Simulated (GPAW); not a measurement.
# Quasiparticle gap of NiSe2 (1T monolayer) in GPAW, part 2 of 2

Aim: the G0W0 gap of NiSe2 (1T monolayer) on LDA, step by step.

GPAW 26.7.0; LDA and many-body steps on it, plane waves. Known limits of the many-body steps: not at the basis limit; no spin polarisation; d states lean on the start; no spin-orbit coupling.

So far. Step 3 (Ground state): The gap is indirect, with the least direct gap 0.76 eV higher. Step 4 (Empty states on the mesh, 9×9×1 mesh, 242 bands): On this mesh the gap is 0.109 eV.

## (5) Screening and self-energy, 9×9×1 mesh, 108 bands, screening to 48 eV

G0W0 replaces the xc potential by the self-energy, built once from these orbitals. Only a window of levels is corrected, while the sums run over the empty bands that the input names.

This step: G0W0 on LDA, plane waves, PAW.

The input, run.py:

```python
import json
import numpy as np
from gpaw.mpi import world
from gpaw.response.g0w0 import G0W0

gw = G0W0('full.gpw',
    filename='gw',
    kpts=[0, 3],
    bands=(12, 16),
    ecut=48,
    nbands=108,
    truncation='2D',
    integrate_gamma='sphere',
    q0_correction=True,
    frequencies={'type': 'nonlinear', 'domega0': 0.15, 'omega2': 15.0},
    eta=0.1,
    nblocksmax=True)
gw.calculate()
res = {mode: {k: v for k, v in r.items() if k != 'sigma_eskwn'}
       for mode, r in gw.all_results.items()}

if world.rank == 0:
    with open('result.json', 'w') as f:
        json.dump(res, f, default=lambda x: x.tolist())
```

Run with:

```console
> mpirun -n 8 gpaw python run.py
```

Numbers of over 12 decimals in the logs are rounded to 6 here.

Output:

```text
Using integrator: PointIntegrator
NonLinearFrequencyDescriptor(from 0.000 to 108.481 eV, 182 points)
Nonperiodic BCs:  [False False  True]
Using integrator: PointIntegrator
NonLinearFrequencyDescriptor(from 0.000 to 108.481 eV, 182 points)
Nonperiodic BCs:  [False False  True]
Applying analytical 2D correction to W:
    Evaluating Gamma point contribution to W on a 17x17x1 grid
  ___  _ _ _
 |   || | | |
 | | || | | |
 |__ ||_____|
 |___|

BZ k-points: Symmetries present (total): 12

  [... matrices ...]
81 k-points: 9 x 9 x 1 Monkhorst-Pack grid
12 k-points in the irreducible part of the Brillouin zone
       k-points in crystal coordinates                weights
   0:     0.00000000    0.00000000    0.00000000          1/81
   1:     0.11111111    0.00000000    0.00000000          6/81
   2:     0.22222222   -0.11111111    0.00000000          6/81
   3:     0.22222222    0.00000000    0.00000000          6/81
   4:     0.33333333   -0.11111111    0.00000000         12/81
   5:     0.33333333    0.00000000    0.00000000          6/81
   6:     0.33333333    0.33333333    0.00000000          2/81
   7:     0.44444444   -0.22222222    0.00000000          6/81
   8:     0.44444444   -0.11111111    0.00000000         12/81
   9:     0.44444444    0.00000000    0.00000000          6/81
          ...
  11:     0.44444444    0.44444444    0.00000000          6/81

Distributing spins, k-points and bands (1 x 2 x 4) over 1 process
Number of blocks: 8

Quasi particle states:
k-points (IBZ indices): [0, 3]
Band range: (12, 16)
  [... matrices ...]
Computational parameters:
Plane wave cut-off: 48 eV
Number of bands: 108
Coulomb cutoff: 2D
Broadening: 0.1 eV

fxc modes: GW
Kernel: RPA
Using full-frequency real axis integration
Summing all q:

Calculating screened Coulomb potential
2D Coulomb truncation
NonLinearFrequencyDescriptor(from 0.000 to 108.481 eV, 182 points)
Removing empty qpoint cache files...

Calculating chi0 body with:
    Ground state adapter containing:
    Number of spins: 1
    Number of kpoints: 81
    Number of irreducible kpoints: 12
    Number of completely occupied states: 14
    Number of partially occupied states: 14
    Occupied states memory: 6.8359375 M / cpu

    Linear response parametrization:
    q_c: [0.0, 0.0, 0.0]
    Number of frequency points: 182
    Planewave cutoff: 48.0
    Number of bands: 108
    Number of planewaves: 93
    Broadening (eta): 0.1
    comm.size: 8
    kncomm.size: 1
    blockcomm.size: 8

    Memory estimate of potentially large arrays:
        chi0_wGG: 3.002392 M / cpu
Integrating chi0 body.

Symmetries of q_c:
    Direct symmetries (Uq -> q): 12
    Indirect symmetries (TUq -> q): 0
In total 12 allowed symmetries.

  [... matrices ...]
12 groups of equivalent kpoints. 85.185185% reduction.

Integral kind: spectral function
Integrating chi0 head and wings.

Symmetries of q_c:
    Direct symmetries (Uq -> q): 12
    Indirect symmetries (TUq -> q): 0
In total 12 allowed symmetries.

  [... matrices ...]
12 groups of equivalent kpoints. 85.185185% reduction.

Integral kind: spectral function wings

Calculating chi0 body with:
    Ground state adapter containing:
    Number of spins: 1
    Number of kpoints: 81
    Number of irreducible kpoints: 12
    Number of completely occupied states: 14
    Number of partially occupied states: 14
    Occupied states memory: 6.8359375 M / cpu

[... the further q-points ...]

Results:
f:      Occupation numbers
eps:     KS-eigenvalues [eV]
vxc:     KS vxc [eV]
exx:     Exact exchange [eV]
sigma:   Self-energies [eV]
dsigma:  Self-energy derivatives
Z:       Renormalization factors
qp:      QP-energies [eV]

k-point 0 (0): (0.000, 0.000, 0.000)                GW
band       f     eps     vxc     exx   sigma  dsigma       Z      qp
                                                                   GW
  12   1.000  -0.444 -16.905 -17.672   1.200  -0.482   0.675  -0.152
  13   1.000  -0.444 -16.905 -17.672   1.200  -0.482   0.675  -0.152
  14   0.000   1.276 -25.090 -21.902  -1.643  -0.574   0.635   2.259
  15   0.000   1.276 -25.091 -21.902  -1.643  -0.574   0.635   2.258

k-point 1 (3): (0.222, 0.000, 0.000)                GW
band       f     eps     vxc     exx   sigma  dsigma       Z      qp
                                                                   GW
  12   1.000  -1.272 -21.509 -24.175   2.968  -0.543   0.648  -1.076
  13   1.000  -1.083 -16.387 -17.556   1.484  -0.530   0.654  -0.877
  14   0.000  -0.335 -23.909 -21.423  -1.062  -0.556   0.643   0.580
  15   0.000   1.091 -23.234 -19.445  -2.220  -0.577   0.634   2.087
```

Run time: 4.5 min. Hardware: 8 MPI ranks of Arm Neoverse V1, shared host; peak memory 3.5 GiB; 31 min of CPU time.

Numbers from this step:

```
G0W0 gap on the points computed              : 0.7312 eV
least direct G0W0 gap on the computed points : 1.457 eV
Z at the valence top                         : 0.6748
Z at the conduction bottom                   : 0.6427
starting gap on the mesh                     : 0.1093 eV
k of the valence top                         : 0, 0, 0
k of the conduction bottom                   : 0.2222, 0, 0
```

The gap on the mesh goes from 0.11 eV to 0.73 eV, a correction of +0.62 eV.

Limits: finite bands, cutoff and mesh; no spin polarisation; d states lean on the start; no spin-orbit coupling. v1 is the top filled band, c1 the lowest empty one. The levels before and after the correction (eV, zero at the valence-band top of each column):

|  | conduction bottom | valence top |
| --- | --- | --- |
| Kohn-Sham | 0.11 | 0.00 |
| G0W0 | 0.73 | 0.00 |

|  | level | energy (eV) |
| --- | --- | --- |
| Kohn-Sham | Γ v2-v1 | 0.000 |
| Kohn-Sham | Γ c1-c2 | 1.721 |
| Kohn-Sham | (0.222 0 0) v2 | -0.827 |
| Kohn-Sham | (0.222 0 0) v1 | -0.639 |
| Kohn-Sham | (0.222 0 0) c1 | 0.109 |
| Kohn-Sham | (0.222 0 0) c2 | 1.536 |
| G0W0 | Γ v2-v1 | 0.000 |
| G0W0 | Γ c1-c2 | 2.410 |
| G0W0 | (0.222 0 0) v2 | -0.925 |
| G0W0 | (0.222 0 0) v1 | -0.726 |
| G0W0 | (0.222 0 0) c1 | 0.731 |
| G0W0 | (0.222 0 0) c2 | 2.238 |

## (6) Where the time went

Times are wall times on 8 MPI ranks of Arm Neoverse V1, shared host, good to a factor of about two.

| step | time | share | memory (GiB) |
| --- | --- | --- | --- |
| relaxation | 94 s | 18 % | 1.9 |
| ground state | 16 s | 3 % | 1.4 |
| empty states on the mesh | 2.5 min | 28 % | 1.9 |
| screening and self-energy | 4.5 min | 51 % | 3.5 |

## (7) Outcome

```
LDA gap              : 0.12 eV, indirect
G0W0 gap on the mesh : 0.73 eV
GW settings          : 9×9×1 mesh, 108 bands, screening to 48 eV, full frequency, Hilbert transform
known limits         : not at the basis limit; no spin polarisation; d states lean on the start; no spin-orbit coupling
```

What this shows: G0W0 moves the gap on the mesh from 0.11 eV to 0.73 eV (+0.62 eV), with Z of 0.67 and 0.64 at the edges. Only 2 of the mesh's irreducible points were corrected, so a valley elsewhere could overtake. The dearest step here is «screening and self-energy». Bands and cutoff are finite, so the gap is not at the basis limit. The miss can reach some tenths of an eV and take either sign; the mesh is an error of its own. These stock PAW sets were not made for GW; the filled d or f shell of Se lies in the frozen core, which bears on start and correction. In the G0W0 run levels were corrected at 2 k points alone, so a gap called «on the mesh» is the least over those, and an edge elsewhere would be missed. The runs have no spin polarisation. For a closed low-spin shell that is the natural state; where a d or f shell is open it is a constraint, and the gap is then not the crystal's own. With d states at the gap, one-shot GW leans hard on its start. The many-body steps are scalar-relativistic: spin-orbit coupling is not in them.

[Paths, hosts, dates, memory and timing lines, banners, echoed tables and standing remarks are left out of the program output.]

[Logs are printed without paths, hosts, clocks, repeated set-up lines and the standing remarks that a program may print on its own settings, such as how far it seeks lower states.]

[Runs of the session that timed out or met a known fault of the program may be left out.]

[Hosts, paths, dates, database ids (printed as entryN), source tags and the programs' standing remarks are cut or masked in the printed files.]
